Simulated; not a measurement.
# A bimetallic surface: Hf on Al(111), half in the top layer, both faces, part 3 of 6

Aim: core-level shifts, shell centres and work function of Hf on Al(111), half in the top layer, both faces. Spin–orbit coupling is left out of the bands throughout.

DFT, LDA, plane-wave PAW, default files, scalar-relativistic.

So far, work function, upper face (eV): step 2 (the clean face) 4.28; step 3 (relaxing the atoms) 4.41.

**4. Layer-resolved bands, DOS and potential (continued)**

Peaks of A(k,E) at the labelled points: for each region the eleven nearest the zero at most, each over 6 % of that point's highest, less those above the energy where the solved bands run out; weight and spread sum the levels within three half widths or 0.3 eV, so near peaks share levels. Peaks of the spectral function, the first 40 of 94 rows:

```
point  weight on  E (eV)  A (1/eV)  weight near the peak  rms spread of levels (eV)
    K      total   -2.48     3.705                 1.482                      0.147
    K      total    -2.2     3.116                 1.482                      0.147
    K      total   -1.54     7.303                 2.026                       0.03
    K      total   -0.94     3.327                 0.705                          0
    K      total   -0.62     4.534                  1.84                      0.093
    K      total   -0.54     4.309                  1.84                      0.093
    K      total     0.4     5.942                 1.506                      0.014
    K      total     1.3     3.024                 0.672                          0
    K      total    1.64     5.337                 1.351                      0.018
    K      total    2.04     1.781                 0.369                          0
    K      total     2.6     1.082                 0.228                          0
    K        top   -2.48     1.469                 0.636                      0.148
    K        top    -2.2     1.371                 0.636                      0.148
    K        top   -1.54     2.792                 0.778                      0.031
    K        top   -0.94     1.356                 0.289                          0
    K        top    -0.6     1.786                 0.768                      0.094
    K        top   -0.54     1.783                 0.768                      0.094
    K        top     0.4     2.431                 0.617                      0.014
    K        top     1.3     1.025                 0.226                          0
    K        top    1.64     1.873                 0.475                      0.018
    K        top    2.04     0.626                 0.129                          0
    K        top     2.6     0.447                 0.097                          0
    K     middle   -3.08     5.175                 1.812                      0.059
    K     middle    -2.5     0.766                  0.15                          0
    K     middle    -2.2     0.372                 0.208                      0.133
    K     middle   -1.54     1.717                  0.47                      0.029
    K     middle   -0.94     0.613                 0.126                          0
    K     middle   -0.62     0.972                 0.303                      0.072
    K     middle     0.4      1.08                 0.272                      0.013
    K     middle     1.3     0.971                  0.22                          0
    K     middle    1.64     1.586                   0.4                      0.018
    K     middle    2.04     0.528                 0.111                          0
    Γ      total   -3.08     2.391                 0.581                          0
    Γ      total    -2.6     2.048                 0.497                          0
    Γ      total   -1.86     0.533                 0.103                          0
    Γ      total    -1.5     1.294                 0.295                          0
    Γ      total   -0.94     2.582                 1.118                      0.076
    Γ      total    -0.8     2.958                 1.118                      0.076
    Γ      total   -0.28     1.258                 0.293                      0.009
    Γ      total    0.28     0.467                 0.094                          0
```

The DOS has structure finer than the step of the table below, so its rows give means over 2 eV, whole bins alone (the curve runs from -30.0 to 2.52 eV). Peaks (eV: height): total -11.6: 189; Hf 4f -11.6: 189; Al 3p -3.0: 5.22, -1.3: 6.08, -0.3: 5.80, 1.1: 5.84; Hf 5d -1.4: 4.28, -0.2: 6.30, 1.6: 4.98; Al 3s -4.9: 2.59, -3.0: 1.89, -0.7: 1.91, 1.2: 2.14.

* holds the states left over by the projection beside any projected weight of its own. The DOS by E, zero at the Fermi level; means over each step; 7 of 8 lines; values in states/eV/cell:

```
E (eV)  total    Hf 4f    Al 3p    Hf 5d    Al 3s   Hf 6s   Hf 6p*
   -14      0        0        0        0        0       0        0
   -12   28.0     28.0  0.00988  0.00672  0.00549  8.6e-4  0.00168
   -10   1.39   4.3e-4    0.644  0.00993    0.667  0.0643  0.00543
    -8   3.17   4.0e-4     1.76   0.0834     1.13   0.169   0.0253
    -6   4.84  0.00118     2.63    0.337     1.59   0.236   0.0530
    -4   6.69  0.00200     3.48    0.984     1.84   0.290   0.0927
    -2   9.64  0.00337     4.94     2.63     1.52   0.357    0.194
     0   11.4  0.00386     4.82     4.54     1.30   0.282    0.419
```

Sums over each group's atoms; a table of it gives point samples, which can step over narrow peaks. DOS of the group against E, zero at the Fermi level; 7 of 16 lines; values in states/eV:

```
E (eV)  layer 1: Hf 4f  other layers: Hf 4f  other layers: Al 3p  layer 3: Al 3p  layer 2: Al 3p  layer 1: Hf 5d  other layers: Hf 5d
   -14               0                    0                    0               0               0               0                    0
   -12           0.955                0.955               3.2e-4          6.2e-5          2.1e-4          1.3e-4               1.3e-4
   -10          9.4e-5               9.4e-5                0.181           0.231           0.168         0.00435              0.00435
    -8          1.9e-4               1.9e-4                0.614           0.562           0.545          0.0422               0.0422
    -6          6.9e-4               6.9e-4                0.999           0.737           0.818           0.151                0.151
    -4          9.1e-4               9.1e-4                 1.13           0.903           0.844           0.422                0.422
    -2         0.00155              0.00155                 1.85            1.04            1.09            1.13                 1.13
     0         0.00251              0.00251                 2.03           0.896           0.928            2.82                 2.82
     2         0.00151              0.00151                 1.59            1.23            1.06            1.84                 1.84
```

This run's widths, added to any smearing of the DOS itself: Gaussian 0.2 eV, Lorentzian 0.05 eV. Table of intensity by binding energy, zero at the Fermi level; values in % of the maximum within 13 eV:

```
binding energy (eV)  21.2 eV  40.8 eV  1486.7 eV  5414.7 eV  9251.7 eV
                 -1    0.505    0.249    0.00611     0.0235     0.0448
                  0     51.6     24.3      0.385       2.03       3.92
                  1     64.1     31.6      0.518       2.71       5.37
                  2     40.7     21.0      0.355       1.88       3.89
                  3     31.8     17.6      0.319       1.68       3.60
                  4     17.0     10.2      0.206       1.06       2.32
                  5     15.0     9.77      0.219       1.14       2.59
                  6     7.48     5.84      0.145      0.726       1.70
                  7     5.37     4.38      0.122      0.583       1.38
                  8     3.01     2.96      0.108      0.485       1.20
                  9     1.58     1.85      0.106      0.355      0.822
                 10    0.876     1.13      0.172      0.310      0.550
                 11        -     1.69       1.54       1.57       1.62
                 12        -     4.39       4.38       4.38       4.38
                 13        -    0.180      0.166      0.168      0.171
                 14        -   0.0676     0.0565     0.0579     0.0602
                 15        -   0.0377     0.0283     0.0295     0.0316
                 16        -   0.0252     0.0170     0.0181     0.0202
                 17        -   0.0189     0.0114     0.0125     0.0145
                 18        -   0.0152    0.00813    0.00927     0.0115
                 19        -   0.0131    0.00613    0.00734    0.00976
                 20        -   0.0118    0.00480    0.00615    0.00890
                 21        -   0.0113    0.00388    0.00545    0.00869
                 22        -   0.0115    0.00323    0.00512    0.00909
                 23        -   0.0124    0.00276    0.00514     0.0102
                 24        -   0.0145    0.00244    0.00561     0.0125
                 25        -   0.0186    0.00225    0.00679     0.0167
                 26        -   0.0270    0.00222    0.00939     0.0250
                 27        -   0.0469    0.00255     0.0158     0.0447
                 28        -    0.112    0.00407     0.0369      0.109
                 29        -    0.712     0.0194      0.232      0.698
```

Maxima picked by a test of local sharpness, so broad peaks and shoulders can be missing; peaks within 0.45 eV of a curve's cut are left out. Valence peaks, by row:

```
photon energy (eV)  binding energy (eV)  height (% of the maximum within 13 eV)  main shell  its share (%)
              21.2                 4.85                                    16.7       Hf 5d          80.73
              21.2                  4.4                                   16.99       Hf 5d          84.02
              21.2                 1.35                                   71.99       Hf 5d          95.88
              21.2                 0.25                                     100       Hf 5d          97.56
              40.8                11.55                                     100       Hf 4f          99.67
              40.8                 4.85                                   10.84       Hf 5d           54.5
              40.8                 2.95                                   17.74       Hf 5d           72.3
              40.8                 1.35                                   35.63       Hf 5d          84.92
              40.8                 0.25                                   47.41       Hf 5d          90.19
              1487                11.55                                     100       Hf 4f          99.99
              5415                11.55                                     100       Hf 4f          99.97
              9252                11.55                                     100       Hf 4f          99.93
              9252                 1.35                                   6.094       Hf 5d          74.01
              9252                 0.25                                   7.628       Hf 5d          83.57
```

The planar mean, electrostatic potential oscillates, so the rows of the table below give means over windows of 2.19 Å about each position, cut where the curve ends. Its maxima inside the range that stand out by 2 % of the span (Å: eV): 8.3: -1.30, 10.5: -0.886, 12.8: -0.886, 15.0: -1.30. Its minima: 7.1: -11.5, 9.5: -7.24, 11.7: -7.52, 13.9: -7.24, 16.2: -11.5.

From the Fermi level. Table of planar mean, electrostatic potential by z; means over each step:

```
z (Å)  planar mean, electrostatic potential (eV)
 1.09                                       4.41
 3.29                                       4.39
 5.48                                       1.06
 7.67                                      -6.65
 9.86                                      -4.62
12.05                                      -4.90
14.24                                      -4.79
16.43                                      -6.98
18.62                                       3.72
20.81                                       4.41
23.00                                       4.41
```

Shapes are the site's partial DOS without matrix elements, which overweights lines from ligand s bands. The intensity by emission energy less the core level's binding energy, zero at the Fermi level; read off at these points; values in % of the unpolarised maximum:

```
emission energy less the core level's binding energy (eV)  Hf L-beta5  Al K-beta  Al K-beta, E along x  Al K-beta, E along y  Al K-beta, E along z  Al L2,3
                                                    -28.0        1.21     0.0827                0.0831                0.0856                0.0788   8.9e-4
                                                    -26.0        1.33     0.0931                0.0941                0.0952                0.0894  0.00106
                                                    -24.0        1.55      0.113                 0.114                 0.115                 0.108  0.00130
                                                    -22.0        1.86      0.141                 0.143                 0.143                 0.135  0.00165
                                                    -20.0        2.30      0.181                 0.185                 0.184                 0.174  0.00218
                                                    -18.0        2.92      0.245                 0.251                 0.247                 0.235  0.00303
                                                    -16.0        3.84      0.352                 0.363                 0.353                 0.338  0.00455
                                                    -14.0        5.31      0.571                 0.592                 0.570                 0.548  0.00799
                                                    -12.0        7.84       1.45                  1.47                  1.45                  1.43    0.258
                                                    -10.0        12.5       13.3                  14.6                  14.1                  11.3     29.7
                                                     -8.0        21.9       35.1                  37.4                  33.8                  34.1     54.8
                                                     -6.0        39.3       52.4                  59.2                  46.4                  51.6     74.9
                                                     -4.0        67.1       65.6                  74.9                  68.6                  53.1     80.7
                                                     -2.0        96.6       91.6                  76.5                  94.6                   104     66.3
                                                     -1.3       100.0      100.0                  81.1                   111                   107     75.9
                                                     -0.8        97.7       95.4                  78.8                   116                  90.3     73.2
                                                      0.0        85.5       52.6                  44.6                  69.1                  38.4     28.9
```

Shapes are the site's partial DOS without matrix elements, which overweights lines from ligand s bands. Emission peaks, by row:

```
                line  energy (eV)  height (%)
          Hf L-beta5         -1.3         100
           Al K-beta         -1.3         100
Al K-beta, E along x         -3.1       78.87
Al K-beta, E along x         -1.3       81.13
Al K-beta, E along y         -0.8       115.7
Al K-beta, E along z        -6.15       51.89
Al K-beta, E along z         -4.7       53.21
Al K-beta, E along z         -1.5       109.1
             Al L2,3         -6.1        75.1
             Al L2,3        -4.75         100
             Al L2,3        -3.05       76.58
             Al L2,3         -1.3       75.97
```

Recipe: projected DOS times atomic cross section and asymmetry factor (linear light, 0° from the polarisation), occupied states only, Fermi edge at 300 K, a Lorentzian width of 0.05 eV growing by 0 eV per eV of binding energy, and a resolution of 0.2 eV. Each atom is damped by exp[−depth/(λ cos θ)], θ = 0° from the normal, λ from the universal curve. Curves are cut 10 eV under the photon energy, above any shell that the free atom's threshold puts out of reach, or at the lower edge of the window: 10.5 eV at 21.2 eV, 30 eV at 40.8 eV, 30 eV at 1486.7 eV, 30 eV at 5414.7 eV and 30 eV at 9251.7 eV. A star in tables and legends marks shells that hold the states left over by the projection (0.6 % of the filled ones), a stand-in for orbitals that the files don't project on. Matrix elements of the solid and inelastic losses aren't modelled, nor non-dipole terms, which matter above 3 keV.

How the area divides among the shells (%):

```
shell  21.2 eV  40.8 eV  1486.7 eV  5414.7 eV  9251.7 eV
Al 3s      6.5      8.5        1.6        5.6        8.2
Al 3p      1.6      8.1        0.3        0.2        0.2
Hf 6s      0.0      0.1        0.2        1.6        3.7
Hf 5p      0.0     17.2        2.1       17.9       34.2
Hf 5d     91.2     46.4        3.4       12.0       13.9
Hf 4f      0.0     19.5       92.5       62.4       39.4
```

The window's lower edge cuts through Hf 5p, so the shares at energies that reach it are artefacts of the cut.

Cross sections used, in Mb an electron:

```
shell  21.2 eV  40.8 eV  1486.7 eV  5414.7 eV  9251.7 eV
Al 3s     0.15     0.15     3.5e-4     1.3e-5     2.9e-6
Al 3p    0.070     0.10     4.0e-5     4.4e-7     5.9e-8
Hf 6s    0.019    0.013     2.0e-4     2.1e-5     7.6e-6
Hf 5p        -      1.2     0.0023     2.1e-4     6.4e-5
Hf 5d      4.4      1.1     1.0e-3     4.1e-5     7.9e-6
Hf 4f        -    0.078     0.0073     6.2e-5     6.5e-6
```

Regions along c: top from 13.3 to 20.6 Å, middle from 10.1 to 13.3 Å.

States with weight above 0.08 nearest the zero at K of the zone, within the window kept, -8.0 to 2.8 eV (levels that the program groups as degenerate share a row):

```
E (eV)  weight, total  weight, top  weight, middle
 -1.56           0.77         0.28            0.21
 -1.54           0.52         0.20            0.12
 -1.49           0.74         0.30            0.14
 -0.94           0.70         0.29            0.13
 -0.63           0.79         0.30            0.20
 -0.52           0.59         0.26            0.09
 -0.40           0.45         0.21            0.02
  0.39           0.81         0.31            0.18
  0.41           0.69         0.30            0.09
  1.29           0.67         0.23            0.22
```

States with weight above 0.08 nearest the zero at Γ of the zone, within the window kept, -8.0 to 2.8 eV (levels that the program groups as degenerate share a row):

```
E (eV)  weight, total  weight, top  weight, middle
 -2.59           0.50         0.21            0.07
 -1.87           0.10         0.05            0.00
 -1.50           0.29         0.14            0.02
 -0.96           0.49         0.23            0.04
 -0.80           0.62         0.29            0.04
 -0.30           0.15         0.07            0.00
 -0.28           0.15         0.07            0.00
  0.27           0.09         0.05            0.00
  0.99           0.49         0.23            0.03
  1.31           0.67         0.23            0.21
```

States with weight above 0.08 nearest the zero at M of the zone, within the window kept, -8.0 to 2.8 eV (levels that the program groups as degenerate share a row):

```
E (eV)  weight, total  weight, top  weight, middle
 -1.56           0.50         0.18            0.14
 -0.81           0.50         0.21            0.07
 -0.66           0.50         0.20            0.09
  0.30           0.50         0.23            0.03
  0.31           0.50         0.23            0.04
  0.45           0.50         0.21            0.07
  0.57           0.50         0.21            0.08
  1.23           0.50         0.21            0.07
  1.31           0.50         0.18            0.15
  1.46           0.50         0.17            0.16
```

The largest force component on a free atom is 0.060 eV/Å, a little over the usual target of 0.03 eV/Å. At the Fermi level the DOS is 12.40 states/eV a cell, and on the broadened curves Hf 5d holds 46 % of the total there.

Measured cost: 91 s on 4 threads of Arm Neoverse V2, shared host (SCF, states at listed k-points and DOS, LDA, HfAl4, 20 atoms, k-mesh 12×12×1, cutoff 420 eV).

(Part 3 of 6 ends here.)

[Logs are printed without paths, hosts, clocks, repeated set-up lines and the standing remarks that a program may print on its own settings, such as how far it seeks lower states.]

[Hosts, paths, dates, database ids (printed as entryN), source tags and the programs' standing remarks are cut or masked in the printed files.]

[Maps of the electrostatic potential energy from the program leave out the sawtooth potential of an applied field or a dipole correction, so their vacuum need not be flat; work functions include it.]
